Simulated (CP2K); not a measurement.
# Core excitations of chlorobenzene, part 2 of 2

Aim: the absorption lines of gas-phase chlorobenzene (Cl L₂,₃ edge), atom by atom, and how they depend on functional, basis and the core-level correction.

CP2K 2026.2; core excitations of chlorobenzene by linear-response TDDFT with core-valence separation.

So far. Step 2 (Geometry): The optimisation converged. Bond lengths (Å): Cl1–C2 1.747, C2–C3 1.398, C2–C7 1.397, C3–C4 1.397, C4–C5 1.398, C5–C6 1.399, C6–C7 1.397, C–H 1.089 to 1.090. Step 4 (GW2X correction, Cl L₂,₃ edge): The lowest line over the strength cut lies at 202.96 eV, against 199.37 eV (PBEh(45%), aug-pc-1).

## 5. Another functional, Cl L₂,₃ edge

Level of this step: core excitations by linear-response TDDFT with core-valence separation, all-electron GAPW, PBE, spin-orbit coupling (CP2K).

Changed: functional from PBEh(45%) to PBE.

Contents of run.inp:

```
&GLOBAL
  PROJECT mol
  RUN_TYPE ENERGY
  PRINT_LEVEL LOW
  PREFERRED_DIAG_LIBRARY SCALAPACK
&END GLOBAL
&FORCE_EVAL
  &DFT
    BASIS_SET_FILE_NAME EMSL_BASIS_SETS
    POTENTIAL_FILE_NAME POTENTIAL
    AUTO_BASIS RI_XAS MEDIUM
    CHARGE 0
    &MGRID
      CUTOFF 300
      REL_CUTOFF 50
      NGRIDS 5
    &END MGRID
    &QS
      METHOD GAPW
    &END QS
    &POISSON
      PERIODIC NONE
      PSOLVER WAVELET
    &END POISSON
    &SCF
      SCF_GUESS ATOMIC
      EPS_SCF 1.0E-07
      MAX_SCF 60
    &END SCF
    &RELATIVISTIC
      METHOD ZORA
      ZORA_TYPE MP
      TRANSFORMATION ATOM
    &END RELATIVISTIC
    &XC
      &XC_FUNCTIONAL
        &PBE
        &END PBE
      &END XC_FUNCTIONAL
    &END XC
    &XAS_TDP
      &DONOR_STATES
        DEFINE_EXCITED BY_INDEX
        ATOM_LIST 1
        STATE_TYPES 2p
        N_SEARCH 11
        LOCALIZE
      &END DONOR_STATES
      TAMM_DANCOFF T
      N_EXCITED 16
      EXCITATIONS RCS_SINGLET
      EXCITATIONS RCS_TRIPLET
      SOC
      GRID Cl 150 200
      &KERNEL
        RI_REGION 3
        &XC_FUNCTIONAL
          &PBE
          &END PBE
        &END XC_FUNCTIONAL
      &END KERNEL
    &END XAS_TDP
    &LOCALIZE
    &END LOCALIZE
  &END DFT
  &SUBSYS
    &CELL
      ABC 14 14 14
      PERIODIC NONE
    &END CELL
    &TOPOLOGY
      &CENTER_COORDINATES
      &END CENTER_COORDINATES
    &END TOPOLOGY
    &COORD
      Cl    3.068373    0.222845   -0.001579
      C     1.325907    0.095584   -0.000651
      C     0.554478    1.260918    0.011775
      C    -0.838628    1.152110    0.012306
      C    -1.451445   -0.104684    0.000722
      C    -0.663834   -1.260335   -0.011669
      C     0.730553   -1.168508   -0.012189
      H     1.040531    2.234863    0.021679
      H    -1.446066    2.057153    0.023015
      H    -2.538059   -0.184155    0.001212
      H    -1.134016   -2.243750   -0.021748
      H     1.352205   -2.062041   -0.022872
    &END COORD
    &KIND Cl
      BASIS_SET aug-pc-1
      POTENTIAL ALL
    &END KIND
    &KIND C
      BASIS_SET aug-pc-1
      POTENTIAL ALL
    &END KIND
    &KIND H
      BASIS_SET aug-pc-1
      POTENTIAL ALL
    &END KIND
  &END SUBSYS
&END FORCE_EVAL
```

On the command line:

```bash
$ OMP_NUM_THREADS=4 cp2k.psmp -i run.inp -o run.out
```

Numbers of over 12 decimals in the logs are rounded to 6 here.

Log:

```text
 [... SCF ...]
 Total energy:                                              -693.483394
 [...]
  # Start of calculations for donor state of type 2p for atom   1 of kind Cl
    The following localized MO(s) have been associated with the donor state(s)
    based on the overlap with the components of a minimal STO basis:
                                             Spin   MO index     overlap(sum)
                                                1          9          1.07621
[...]
1        11      1.001
    Calculations done:
    First singlet XAS excitation energy (eV):                189.111830
    First triplet XAS excitation energy (eV):                189.111597
    First SOC XAS excitation energy (eV):                    188.594365
  !===========================================================================!
  !     End of TDDFPT driven X-rays absorption spectroscopy calculations      !
  !===========================================================================!
 ENERGY| Total FORCE_EVAL ( QS ) energy [hartree]           -693.483394
```

Run time: 66 s. Hardware: 4 threads of Arm Neoverse N1, shared host; peak memory 1.6 GiB.

The lowest line over the strength cut lies at 189.46 eV, against 199.37 eV (PBEh(45%), aug-pc-1).

## 6. Another basis, Cl L₂,₃ edge

Changed: basis from aug-pc-1 to pc-1.

Contents of run.inp:

```
&GLOBAL
  PROJECT mol
  RUN_TYPE ENERGY
  PRINT_LEVEL LOW
  PREFERRED_DIAG_LIBRARY SCALAPACK
&END GLOBAL
&FORCE_EVAL
  &DFT
    BASIS_SET_FILE_NAME EMSL_BASIS_SETS
    POTENTIAL_FILE_NAME POTENTIAL
    AUTO_BASIS RI_XAS MEDIUM
    CHARGE 0
    &MGRID
      CUTOFF 300
      REL_CUTOFF 50
      NGRIDS 5
    &END MGRID
    &QS
      METHOD GAPW
    &END QS
    &POISSON
      PERIODIC NONE
      PSOLVER WAVELET
    &END POISSON
    &SCF
      SCF_GUESS ATOMIC
      EPS_SCF 1.0E-07
      MAX_SCF 60
    &END SCF
    &RELATIVISTIC
      METHOD ZORA
      ZORA_TYPE MP
      TRANSFORMATION ATOM
    &END RELATIVISTIC
    &XC
      &XC_FUNCTIONAL
        &HYB_GGA_XC_PBEH
          _BETA 0.45
        &END HYB_GGA_XC_PBEH
      &END XC_FUNCTIONAL
      &HF
        FRACTION 0.45
        &MEMORY
          MAX_MEMORY 6000
        &END MEMORY
      &END HF
    &END XC
    &XAS_TDP
      &DONOR_STATES
        DEFINE_EXCITED BY_INDEX
        ATOM_LIST 1
        STATE_TYPES 2p
        N_SEARCH 11
        LOCALIZE
      &END DONOR_STATES
      TAMM_DANCOFF T
      N_EXCITED 16
      EXCITATIONS RCS_SINGLET
      EXCITATIONS RCS_TRIPLET
      SOC
      GRID Cl 150 200
      &KERNEL
        RI_REGION 3
        &XC_FUNCTIONAL
          &HYB_GGA_XC_PBEH
            _BETA 0.45
          &END HYB_GGA_XC_PBEH
        &END XC_FUNCTIONAL
        &EXACT_EXCHANGE
          FRACTION 0.45
        &END EXACT_EXCHANGE
      &END KERNEL
    &END XAS_TDP
    &LOCALIZE
    &END LOCALIZE
  &END DFT
  &SUBSYS
    &CELL
      ABC 14 14 14
      PERIODIC NONE
    &END CELL
    &TOPOLOGY
      &CENTER_COORDINATES
      &END CENTER_COORDINATES
    &END TOPOLOGY
    &COORD
      Cl    3.068373    0.222845   -0.001579
      C     1.325907    0.095584   -0.000651
      C     0.554478    1.260918    0.011775
      C    -0.838628    1.152110    0.012306
      C    -1.451445   -0.104684    0.000722
      C    -0.663834   -1.260335   -0.011669
      C     0.730553   -1.168508   -0.012189
      H     1.040531    2.234863    0.021679
      H    -1.446066    2.057153    0.023015
      H    -2.538059   -0.184155    0.001212
      H    -1.134016   -2.243750   -0.021748
      H     1.352205   -2.062041   -0.022872
    &END COORD
    &KIND Cl
      BASIS_SET pc-1
      POTENTIAL ALL
    &END KIND
    &KIND C
      BASIS_SET pc-1
      POTENTIAL ALL
    &END KIND
    &KIND H
      BASIS_SET pc-1
      POTENTIAL ALL
    &END KIND
  &END SUBSYS
&END FORCE_EVAL
```

Log:

```text
 [... SCF ...]
 Total energy:                                              -693.564874
 [...]
  # Start of calculations for donor state of type 2p for atom   1 of kind Cl
    The following localized MO(s) have been associated with the donor state(s)
    based on the overlap with the components of a minimal STO basis:
                                             Spin   MO index     overlap(sum)
                                                1          9          1.07156
[...]
1        11      1.000
    Calculations done:
    First singlet XAS excitation energy (eV):                200.038733
    First triplet XAS excitation energy (eV):                199.784928
    First SOC XAS excitation energy (eV):                    199.262603
  !===========================================================================!
  !     End of TDDFPT driven X-rays absorption spectroscopy calculations      !
  !===========================================================================!
 ENERGY| Total FORCE_EVAL ( QS ) energy [hartree]           -693.564874
```

It took 63 s on 4 threads; peak memory 1.8 GiB.

The lowest line over the strength cut lies at 199.43 eV, against 199.37 eV (PBEh(45%), aug-pc-1).

| atom | energy (eV) | states | strength, one atom |
| --- | --- | --- | --- |
| Cl1 (bonded to C) | 199.43 | 2 | 0.0077 |
|  | 200.94 | 2 | 0.0052 |
|  | 203.77 | 2 | 0.0011 |
|  | 203.90 | 3 | 0.0007 |

## 7. Another input, Cl L₂,₃ edge

In this try the input is made faulty on purpose, to show what that does.

Contents of run.inp:

```
&GLOBAL
  PROJECT mol
  RUN_TYPE ENERGY
  PRINT_LEVEL LOW
  PREFERRED_DIAG_LIBRARY SCALAPACK
&END GLOBAL
&FORCE_EVAL
  &DFT
    BASIS_SET_FILE_NAME EMSL_BASIS_SETS
    POTENTIAL_FILE_NAME POTENTIAL
    AUTO_BASIS RI_XAS MEDIUM
    CHARGE 0
    &MGRID
      CUTOFF 300
      REL_CUTOFF 50
      NGRIDS 5
    &END MGRID
    &QS
      METHOD GAPW
    &END QS
    &POISSON
      PERIODIC NONE
      PSOLVER WAVELET
    &END POISSON
    &SCF
      SCF_GUESS RESTART
      EPS_SCF 1.0E-07
      MAX_SCF 60
    &END SCF
    &RELATIVISTIC
      METHOD ZORA
      ZORA_TYPE MP
      TRANSFORMATION ATOM
    &END RELATIVISTIC
    &XC
      &XC_FUNCTIONAL
        &HYB_GGA_XC_PBEH
          _BETA 0.45
        &END HYB_GGA_XC_PBEH
      &END XC_FUNCTIONAL
      &HF
        FRACTION 0.45
        &MEMORY
          MAX_MEMORY 6000
        &END MEMORY
      &END HF
    &END XC
    &XAS_TDP
      &DONOR_STATES
        DEFINE_EXCITED BY_INDEX
        ATOM_LIST 1
        STATE_TYPES 2p
        N_SEARCH 11
        LOCALIZE
      &END DONOR_STATES
      TAMM_DANCOFF T
      N_EXCITED 2
      EXCITATIONS RCS_SINGLET
      EXCITATIONS RCS_TRIPLET
      SOC
      GRID Cl 150 200
      &KERNEL
        RI_REGION 3
        &XC_FUNCTIONAL
          &HYB_GGA_XC_PBEH
            _BETA 0.45
          &END HYB_GGA_XC_PBEH
        &END XC_FUNCTIONAL
        &EXACT_EXCHANGE
          FRACTION 0.45
        &END EXACT_EXCHANGE
      &END KERNEL
    &END XAS_TDP
    &LOCALIZE
    &END LOCALIZE
  &END DFT
  &SUBSYS
    &CELL
      ABC 14 14 14
      PERIODIC NONE
    &END CELL
    &TOPOLOGY
      &CENTER_COORDINATES
      &END CENTER_COORDINATES
    &END TOPOLOGY
    &COORD
      Cl    3.068373    0.222845   -0.001579
      C     1.325907    0.095584   -0.000651
      C     0.554478    1.260918    0.011775
      C    -0.838628    1.152110    0.012306
      C    -1.451445   -0.104684    0.000722
      C    -0.663834   -1.260335   -0.011669
      C     0.730553   -1.168508   -0.012189
      H     1.040531    2.234863    0.021679
      H    -1.446066    2.057153    0.023015
      H    -2.538059   -0.184155    0.001212
      H    -1.134016   -2.243750   -0.021748
      H     1.352205   -2.062041   -0.022872
    &END COORD
    &KIND Cl
      BASIS_SET aug-pc-1
      POTENTIAL ALL
    &END KIND
    &KIND C
      BASIS_SET aug-pc-1
      POTENTIAL ALL
    &END KIND
    &KIND H
      BASIS_SET aug-pc-1
      POTENTIAL ALL
    &END KIND
  &END SUBSYS
&END FORCE_EVAL
```

Log:

```text
 [... SCF ...]
 Total energy:                                              -693.579657
 [...]
  # Start of calculations for donor state of type 2p for atom   1 of kind Cl
    The following localized MO(s) have been associated with the donor state(s)
    based on the overlap with the components of a minimal STO basis:
                                             Spin   MO index     overlap(sum)
                                                1          9          1.07215
[...]
1        11      1.001
    Calculations done:
    First singlet XAS excitation energy (eV):                199.979779
    First triplet XAS excitation energy (eV):                199.743193
    First SOC XAS excitation energy (eV):                    199.221510
  !===========================================================================!
  !     End of TDDFPT driven X-rays absorption spectroscopy calculations      !
  !===========================================================================!
 ENERGY| Total FORCE_EVAL ( QS ) energy [hartree]           -693.579657
```

Wall time 28 s (4 threads); peak memory 2.7 GiB; 82 s of CPU time.

The input has a fault: far too few excited states. The lowest line over the strength cut lies at 199.37 eV, against 199.37 eV (PBEh(45%), aug-pc-1).

| atom | energy (eV) | states | strength, one atom |
| --- | --- | --- | --- |
| Cl1 (bonded to C) | 199.37 | 2 | 0.0072 |
|  | 200.84 | 1 | 0.0005 |
|  | 200.89 | 2 | 0.0047 |

## 8. The Cl L₂,₃ edge level by level

| level | exact exchange (%) | Cl1 (eV) |
| --- | --- | --- |
| PBE | 0 | 190.0 |
| PBEh(45%) | 45 | 199.4 |
| PBEh(45%) + GW2X | 45 | 203.0 |

First maxima of the broadened partial spectra.

## 9. Summary of results

| Item | Value |
| --- | --- |
| Cl L₂,₃ edge, leading lines, PBEh(45%) + GW2X | Cl1 202.96 eV |

In words: Lines are vertical, at one geometry, with no vibrational structure. GW2X ionisation energies and lines can be off by 1 to 2 eV either way, and a good line position may hide errors that cancel. Rydberg lines, and the discretised continuum above threshold, depend on the basis and the box.

[Banner, clock and machine lines of the logs are left out without a mark of their own.]

[Logs are printed without paths, hosts, clocks, repeated set-up lines and the standing remarks that a program may print on its own settings, such as how far it seeks lower states.]

[Hosts, paths, dates, database ids (printed as entryN), source tags and the programs' standing remarks are cut or masked in the printed files.]
